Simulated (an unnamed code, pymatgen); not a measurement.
# Powder pattern of Na3Sr

```cif
data_sample
_cell_length_a 7.88157
_cell_length_b 7.88157
_cell_length_c 6.24431
_cell_angle_alpha 90.0000
_cell_angle_beta 90.0000
_cell_angle_gamma 120.0000
_space_group_name_H-M_alt 'P6_3/mmc'
_space_group_IT_number 194
loop_
_space_group_symop_operation_xyz
  'x,y,z'
  '-x,-y,-z'
  'x-y,x,z+1/2'
  '-x+y,-x,-z+1/2'
  '-y,x-y,z'
  'y,-x+y,-z'
  '-x,-y,z+1/2'
  'x,y,-z+1/2'
  '-x+y,-x,z'
  'x-y,x,-z'
  'y,-x+y,z+1/2'
  '-y,x-y,-z+1/2'
  '-y,-x,-z+1/2'
  'y,x,z+1/2'
  '-x,-x+y,-z'
  'x,x-y,z'
  '-x+y,y,-z+1/2'
  'x-y,-y,z+1/2'
  'y,x,-z'
  '-y,-x,z'
  'x,x-y,-z+1/2'
  '-x,-x+y,z+1/2'
  'x-y,-y,-z'
  '-x+y,y,z'
loop_
_atom_site_label
_atom_site_type_symbol
_atom_site_fract_x
_atom_site_fract_y
_atom_site_fract_z
_atom_site_occupancy
  Sr1 Sr 0.333333 0.666667 0.750000 1
  Na1 Na 0.15826 0.31652 0.250000 1
```

A made-up structure: cell and coordinates come from a PBE relaxation of a made-up starting structure.

Predict the lines for Cu Kα1 X-rays, λ = 1.54056 Å, 0° to 60° (lines of intensity 1 or more), with isotropic B of 1.28 Å² (Sr) and 2.36 Å² (Na).

```
2θ (°)   d (Å)      I  hkl
12.959  6.8256   14.7  100
19.249  4.6072   53.4  101
22.544  3.9408   22.6  110
26.088  3.4128   24.0  200
28.566  3.1222   25.3  002
29.809  2.9947  100.0  201
31.483  2.8392    3.5  102
34.744  2.5798    5.7  210
36.693  2.4472   12.4  112
37.696  2.3844   14.2  211
39.070  2.3036   14.7  202
39.577  2.2752    4.8  300
45.523  1.9909    5.2  103
45.575  1.9888    5.0  212
46.024  1.9704   16.7  220
48.019  1.8931    1.1  310
49.532  1.8388    4.8  302
50.324  1.8117    8.0  311
51.376  1.7770   17.3  203
53.668  1.7064    2.4  400
55.067  1.6663   17.5  222
55.803  1.6461   12.3  401
56.784  1.6199    4.1  213
56.829  1.6188    1.3  312
59.132  1.5611    2.3  004
```

The strongest lines are 201 at 29.81°, 101 at 19.25° and 002 at 28.57°. Calculated with pymatgen: kinematic powder X-ray diffraction, neutral independent atoms without anomalous dispersion, Lorentz-polarisation factor of an unpolarised beam without monochromator.

Intensity goes as |F|² × multiplicity × Lorentz-polarisation factor, with F = Σ f exp(−B s²) × Σ exp 2πi(hx + ky + lz) over the elements, s = sin θ/λ (f in electrons):

| hkl | s (Å⁻¹) | Sr: f·T × phase sum | Na: f·T × phase sum | abs F | m | LP | I |
| --- | --- | --- | --- | --- | --- | --- | --- |
| 201 | 0.167 | 30.34 × (-1.73) | 8.24 × (-5.14) | 94.9 | 12 | 27.4 | 100.0 |
| 100 | 0.073 | 35.49 × (-1.00) | 10.06 × (1.37) | 21.7 | 6 | 154.1 | 14.7 |
| 002 | 0.160 | 30.73 × (-2.00) | 8.37 × (-6.00) | 111.7 | 2 | 30.0 | 25.3 |

For 201, |F| is 86 % of what all atoms in phase would give; for 100 it is 17 %.

Give the powder pattern for neutrons of λ = 1.622 Å, 2θ from 10° to 70° (lines of intensity 2 or more; isotropic B of 0.34 Å² (Sr) and 0.4 Å² (Na)).

| 2θ (°) | d (Å) | I | hkl |
| --- | --- | --- | --- |
| 20.277 | 4.6072 | 10.8 | 101 |
| 23.752 | 3.9408 | 4.4 | 110 |
| 27.494 | 3.4128 | 21.5 | 200 |
| 30.111 | 3.1222 | 24.4 | 002 |
| 31.425 | 2.9947 | 100.0 | 201 |
| 36.644 | 2.5798 | 2.9 | 210 |
| 38.707 | 2.4472 | 3.5 | 112 |
| 39.770 | 2.3844 | 2.7 | 211 |
| 41.226 | 2.3036 | 20.0 | 202 |
| 48.077 | 1.9909 | 2.1 | 103 |
| 48.133 | 1.9888 | 3.5 | 212 |
| 48.610 | 1.9704 | 28.9 | 220 |
| 53.187 | 1.8117 | 4.2 | 311 |
| 54.308 | 1.7770 | 36.6 | 203 |
| 56.753 | 1.7064 | 5.5 | 400 |
| 58.249 | 1.6663 | 42.2 | 222 |
| 59.036 | 1.6461 | 30.5 | 401 |
| 62.599 | 1.5611 | 6.5 | 004 |
| 64.545 | 1.5189 | 4.5 | 321 |
| 65.588 | 1.4974 | 8.7 | 402 |
| 69.679 | 1.4196 | 8.2 | 204 |

The strongest lines are 201 at 31.43°, 222 at 58.25° and 203 at 54.31°. Calculated with pymatgen: kinematic powder neutron diffraction, constant wavelength, bound coherent scattering lengths of natural elements, Lorentz factor 1/(sin² θ cos θ), nuclear scattering alone.

Scattering powers: Sr Z = 38, b = 7.02 fm and Na Z = 11, b = 3.63 fm.

What the underlying runs cost (Na3Sr), all on 4 threads of AMD EPYC 7B13 (Zen 3), shared host:

| program | run | level | atoms | k-mesh | cutoff | wall time |
| --- | --- | --- | --- | --- | --- | --- |
| pymatgen | X-ray powder pattern | – | – | – | – | 1.5 s |
| pymatgen | neutron powder pattern | – | – | – | – | 1.4 s |
| unnamed code | cell relaxation | PBE | 8 | 4×4×5 | 420 eV | 9 s |

[Logs are printed without paths, hosts, clocks, repeated set-up lines and the standing remarks that a program may print on its own settings, such as how far it seeks lower states.]

[A formula made up here can match a known compound.]
